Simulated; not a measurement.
GaP wire along [111], 26 atoms a period, H-terminated: electronic bands.

Method: DFT PBE, plane waves, PAW; bands of a perfect wire; PAW set soft_1. Settings: cutoff 420 eV, 1×1×9 k-mesh, Fermi-Dirac occupations, smearing width 0.05 eV, PAW set soft 1. The program's warnings: k point list ram cut and xc potential rough in thin density.

The electronic bands at the labelled points (eV, zero at the Fermi level; v1 is the highest filled band, c1 the lowest empty one):

| point | v4 | v3 | v2 | v1 | c1 | c2 | c3 | c4 |
| --- | --- | --- | --- | --- | --- | --- | --- | --- |
| Γ | -1.81 | -1.81 | -1.80 | -1.52 | 1.54 | 1.76 | 2.05 | 2.05 |
| halfway | -1.82 | -1.82 | -1.77 | -1.75 | 1.63 | 1.87 | 1.89 | 1.90 |
| Z | -2.09 | -1.83 | -1.83 | -1.75 | 1.74 | 1.74 | 1.75 | 1.87 |

Question: Read off the main features.

On this path the gap is direct, 3.06 eV, with the valence top at Γ and the conduction bottom at Γ. The 264 valence electrons fill 132 bands exactly, which allows a gap.

Cost of the run (SCF, bands and DOS, PBE, Ga13P13H30, 56 atoms, k-mesh 1×1×9, cutoff 420 eV): 31 min of wall time on 4 threads of Arm Neoverse V1, shared host.

[Hosts, paths, dates, database ids (printed as entryN), source tags and the programs' standing remarks are cut or masked in the printed files.]
